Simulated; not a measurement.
# SrHfO3 (model cell, started as cubic perovskite with Hf in the octahedra): a soft mode frozen in, part 2 of 2

Which phase does SrHfO3 (model cell, started as cubic perovskite with Hf in the octahedra) fall into along its unstable mode, and how much energy does it gain?

DFT PBEsol, scalar-relativistic, plane waves, PAW; PAW set soft_1.

So far. Step 5 (Energy along the mode, all amplitudes (two of the runs …): The lowest of the steps tried is at 0.45 Å, 31.3 meV/atom below the parent; the bottom of the well need not coincide with a step. Step 7 (The new phase in its own primitive cell): The largest force component left is 0.16 meV/Å and the pressure is -0.004 GPa, within the tolerances set. The cell now holds 13.51 Å³/atom. The relaxed cell has a = 5.715, c = 8.272 Å (conventional setting).

The structure was built from a prototype and need not be the compound's stable phase.

## Step 8: Modes of the new phase, k-mesh 6×6×6

A relaxed structure may still be a saddle point, so its zone-centre modes are computed. The response to a homogeneous field gives the Born charges and the dielectric tensor.

The input, input.yaml:

```yaml
crystal:
  lattice:
    - [-2.8574654413, 2.8574654413, 4.136156204]
    - [2.8574654413, -2.8574654413, 4.136156204]
    - [2.8574654413, 2.8574654413, -4.136156204]
  atoms:
    - { symbol: Sr, position: [0.75, 0.25, 0.5] }
    - { symbol: Sr, position: [0.25, 0.75, 0.5] }
    - { symbol: Hf, position: [0.0, 0.0, 0.0] }
    - { symbol: Hf, position: [0.5, 0.5, 0.0] }
    - { symbol: O, position: [0.6925374224, 0.1925374224, 0.8850748448] }
    - { symbol: O, position: [0.3074625776, 0.8074625776, 0.1149251552] }
    - { symbol: O, position: [0.75, 0.75, 0.0] }
    - { symbol: O, position: [0.25, 0.25, 0.0] }
    - { symbol: O, position: [0.1925374224, 0.3074625776, 0.5] }
    - { symbol: O, position: [0.8074625776, 0.6925374224, 0.5] }
kpoints:
  mp_grid: { grid: [6, 6, 6] }
hamiltonian:
  xc: pbesol
  pseudopotentials: { kind: paw, paw: { folder: soft_1 }, xc_functional: pbe }
scf:
  occupations: { method: fixed }
output:
  eigenvalues: true
phonons:
  method: dfpt
  dielectric: true
  rigid_motions: translations
```

Run with:

```
> dft run input.yaml --threads 4 --pin off --max-ram 16384MiB --backend cpu --events-out ev --progress --plain --runs-dir out
```

It took 9.8 min on 4 threads of Arm Neoverse V1, shared host; peak memory 3.8 GiB.

This step gave:

```
sum-rule residual before enforcement                    : 2.03e-4 eV/Å²
miss of the charge sum rule                             : 7.25e-5 e
point group                                             : 4/mmm
highest optical mode at the zone centre (no LO-TO term) : 816.6 cm⁻¹
lowest optical zone-centre mode                         : -79.51 cm⁻¹
mean high-frequency dielectric constant                 : 4.485
largest Born charge (third of the trace)                : 5.698 e
top of the zone-centre spectrum with the field          : 816.6 cm⁻¹
```

Without the LO-TO term. Patterns of degenerate modes are one choice out of their space. The modes at Γ (shares of kinetic energy by element, %) (negative means imaginary):

```
mode  frequency (cm⁻¹)  symmetry  Sr %  Hf %  O %
   1             -79.5        Eg    14     0   86
   2             -79.5        Eg    14     0   86
   3               0.0  acoustic    28    57   15
   4               0.0  acoustic    28    57   15
   5               0.0  acoustic    28    57   15
   6              98.0        Eu    60     9   31
   7              98.0        Eu    60     9   31
   8             130.5        Eg    85     0   15
   9             130.5        Eg    85     0   15
  10             137.4       B2g   100     0    0
  11             144.9       A2u    72    23    5
  12             176.2        Eu     7    55   37
  13             176.2        Eu     7    55   37
  14             203.0        Eu     4    35   61
  15             203.0        Eu     4    35   61
  16             215.3       A2u     0    19   81
  17             226.0       A1u     0   100    0
  18             249.9       B1u     0     0  100
  19             259.4        Eu     0    42   57
  20             259.4        Eu     0    42   57
  21             260.4       A1g     0     0  100
  22             380.9        Eg     1     0   99
  23             380.9        Eg     1     0   99
  24             407.4       B2g     0     0  100
  25             527.5        Eu     0     1   99
  26             527.5        Eu     0     1   99
  27             558.8       A2u     0     1   99
  28             593.9       B1g     0     0  100
  29             601.1       A2g     0     0  100
  30             816.6       A2g     0     0  100
```

Displacements in mode 2 (-79.5 cm⁻¹), the largest set to 1:
```
Sr1 -0.22  0.03  0.00
Sr2  0.22 -0.03  0.00
Hf3  0.00  0.00  0.00
Hf4  0.00  0.00  0.00
O5   0.00  0.00  0.51
O6   0.00  0.00 -0.51
O7   1.00  0.11  0.00
O8  -1.00 -0.11  0.00
O9   0.00  0.00  0.64
O10  0.00  0.00 -0.64
```

Displacements in mode 7 (98.0 cm⁻¹), the largest set to 1:
```
Sr1  0.65  0.00  0.00
Sr2  0.65  0.00  0.00
Hf3 -0.18 -0.02  0.00
Hf4 -0.18  0.02  0.00
O5  -0.31  0.04  0.00
O6  -0.31  0.04  0.00
O7  -1.00  0.00  0.00
O8  -1.00  0.00  0.00
O9  -0.31 -0.04  0.00
O10 -0.31 -0.04  0.00
```

Optical modes at the zone centre, without and with the macroscopic field of the longitudinal modes; each column is sorted by frequency, so a row need not hold one and the same mode. Modes with and without the field, by row:

| rank among optical modes | no field (cm⁻¹) | q along (1, 0, 0) (cm⁻¹) | q along (0, 0, 1) (cm⁻¹) |
| --- | --- | --- | --- |
| 1 | -79.5 | -79.5 | -79.5 |
| 2 | -79.5 | -79.5 | -79.5 |
| 3 | 98 | 98 | 98 |
| 4 | 98 | 127.5 | 98 |
| 5 | 130.5 | 130.5 | 130.5 |
| 6 | 130.5 | 130.5 | 130.5 |
| 7 | 137.4 | 137.4 | 137.4 |
| 8 | 144.9 | 144.9 | 150 |
| 9 | 176.2 | 176.2 | 176.2 |
| 10 | 176.2 | 202.8 | 176.2 |
| 11 | 203 | 203 | 203 |
| 12 | 203 | 215.3 | 203 |
| 13 | 215.3 | 224 | 226 |
| 14 | 226 | 226 | 249.9 |
| 15 | 249.9 | 249.9 | 259.4 |
| 16 | 259.4 | 259.4 | 259.4 |
| 17 | 259.4 | 260.4 | 260.4 |
| 18 | 260.4 | 380.2 | 380.9 |
| 19 | 380.9 | 380.9 | 380.9 |
| 20 | 380.9 | 380.9 | 396.2 |
| 21 | 407.4 | 407.4 | 407.4 |
| 22 | 527.5 | 527.5 | 527.5 |
| 23 | 527.5 | 558.8 | 527.5 |
| 24 | 558.8 | 593.9 | 593.9 |
| 25 | 593.9 | 601.1 | 601.1 |
| 26 | 601.1 | 697.5 | 726.6 |
| 27 | 816.6 | 816.6 | 816.6 |

Born charge (rows field, columns displacement) (e), principal values of the symmetric part by kind of site:

```csv
atom,atoms with these values,low,middle,high,mean
Sr1,2,2.42,2.42,2.74,2.53
Hf3,2,5.67,5.67,5.75,5.70
O5,4,-4.43,-1.96,-1.85,-2.75
O7,2,-4.58,-1.81,-1.81,-2.73
```

In full for Sr1:

```
2.42 0.00 0.00
0.00 2.42 0.00
0.00 0.00 2.74
```

High-frequency dielectric tensor:

```
4.44 0.00 0.00
0.00 4.44 0.00
0.00 0.00 4.58
```

Transverse modes; imaginary modes are left out. Lines of the infrared spectrum (strongest = 100):

```csv
position (cm⁻¹),relative intensity
98,44
130,0.0
137,0.0
145,6.1
176,64
203,0.4
215,82
226,0.0
250,0.0
259,54
260,0.0
381,0.0
407,0.0
528,100
559,54
594,0.0
601,0.0
817,0.0
```

Before it was imposed, the acoustic sum rule was missed by 2.0e-4 eV/Å² and the charge sum rule by 7.3e-5 e. Small misses are needed for a sound result but don't prove that mesh and cutoff are converged. The lowest optical mode is imaginary, 79.5i cm⁻¹, so the energy falls along it.

## Step 9: Outcome

```json
{
  "unstable mode of the parent": "q = (-0.5, -0.5, -0.5), 176i cm⁻¹",
  "depth at the lowest point sampled": "31.3 meV/atom",
  "largest atomic shift at that point": "0.45 Å",
  "space group reached (within 0.01 Å)": "I4/mcm",
  "energy gained over the parent (first relaxation, on the mesh of the frozen mode)": "38.2 meV/atom",
  "volume per atom, phase reached": "13.5 Å³",
  "gap on the k-mesh, phase reached": "4.09 eV",
  "lowest optical zone-centre mode, phase reached": "-79.5 cm⁻¹",
  "highest optical mode at the zone centre (no LO-TO term), phase reached": "817 cm⁻¹"
}
```

What this shows: Along this mode the structure falls into I4/mcm, 38.2 meV/atom below the parent. At the parent's cell the well is 31.33 meV/atom deep on the steps tried, with its lowest point at a shift of 0.45 Å. Relaxing atoms and cell changes the gain by +6.89 meV/atom against the lowest step (energies at zero smearing). The new phase still has an imaginary mode at the zone centre of its cell, so it is a saddle point on the way to a lower structure. Of the 4 patterns followed to their end from this parent, this one ends 4.26 meV/atom above the lowest, Imma. Each path keeps the symmetry of its pattern, so a lower phase may lie along a pattern not tried. Spin-orbit coupling is left out, which can matter for the heavy elements here. The PAW files were made for PBE and serve the other functionals too. The starting cell was built on a prototype and not taken from a measurement, so the phase need not exist.

[Logs are printed without paths, hosts, clocks, repeated set-up lines and the standing remarks that a program may print on its own settings, such as how far it seeks lower states.]

[Hosts, paths, dates, database ids (printed as entryN), source tags and the programs' standing remarks are cut or masked in the printed files.]
